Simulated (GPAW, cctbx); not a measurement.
# TiC under hydrostatic strain (PBE): the 111 structure factor

Question: how do the X-ray and electron structure factors of 111 follow the lattice constant, and does the bonding part keep its size?

TiC (Fm-3m, 8 atoms in the cube) is run at 7 fixed lattice constants; settings at the smallest: PBE, 600 eV, 12×12×12 k-points, Fermi–Dirac width 0.1 eV. All densities: GPAW, PBE, all-electron density rebuilt from PAW, static atoms, no spin–orbit coupling; “free” means superposed spherical PBE atoms. F and V are absolute values.

```csv
a (Å),d (Å),F free (e),F crystal (e),ΔF (e),V free (V),V crystal (V),Δρ at the bond midpoint (e/Å³)
4.1664,2.4055,49.19,47.80,-1.38,5.432,5.939,+0.08
4.2315,2.4431,49.41,48.03,-1.38,5.270,5.767,+0.08
4.2879,2.4756,49.59,48.22,-1.37,5.135,5.624,+0.08
4.3400,2.5057,49.75,48.39,-1.37,5.015,5.496,+0.08
4.3964,2.5383,49.93,48.57,-1.36,4.890,5.363,+0.07
4.5136,2.6059,50.28,48.94,-1.34,4.645,5.099,+0.07
```

**Problem.** Fit |V(111)| of the crystal against a and predict it at a = 4.4528 Å.

Take x = a − 4.3. Least squares by hand for |V| = A + B·x, n = 6: Σx = 0.13580, Σy = 33.2880, Σx² = 0.079206, Σxy = 0.5694. B = (nΣxy − ΣxΣy)/(nΣx² − (Σx)²) = -2.4166, A = (Σy − BΣx)/n = 5.6027. Residuals: +0.013, -0.001, -0.008, -0.010, -0.007, +0.012 V.

At x = 0.1528 the line gives 5.233 V.

A parabola through the same points has an x² coefficient of +0.7544 (r.m.s. residual 0.000, against 0.010 for the line) and gives 5.233 V.

The withheld run gives 5.234 V: the line misses by -0.001 and the parabola by -0.001 V, on a range of 0.840 V across the series. The line's close hit is chance: its residuals are curved and cross zero near this point. Its full row: a (Å) 4.4528, d (Å) 2.5708, F free (e) 50.10, F crystal (e) 48.75, ΔF (e) -1.35, V free (V) 4.770, V crystal (V) 5.234, Δρ at the bond midpoint (e/Å³) +0.07.

|V| falls by 0.105 V, or 1.9 %, for each per cent of expansion. The bonding part ΔF goes from -1.38 e at the smallest cell to -1.34 e at the largest, nearly constant. In V it is worth +9.3 to +9.8 %.

Measured cost of this study's runs, whether or not they are used above (TiC), on shared hosts:

| program | run | level | atoms | k-mesh | cutoff | hardware | runs | wall time |
| --- | --- | --- | --- | --- | --- | --- | --- | --- |
| GPAW | SCF and density | PBE | 2 | 12×12×12 | 600 eV | 4 MPI ranks of Arm Neoverse N1 | 5 | 14 to 19 s each |
| cctbx | structure factors | – | – | – | – | 1 thread of Arm Neoverse N1 | 7 | 0.42 to 0.61 s each |
| GPAW | SCF and density | PBE | 2 | 11×11×11 | 600 eV | 4 MPI ranks of Arm Neoverse N1 | 2 | 12 to 23 s each |

Each time is that of one step. Some steps read the files of earlier runs, which need not all be listed here.

[Logs are printed without paths, hosts, clocks, repeated set-up lines and the standing remarks that a program may print on its own settings, such as how far it seeks lower states.]
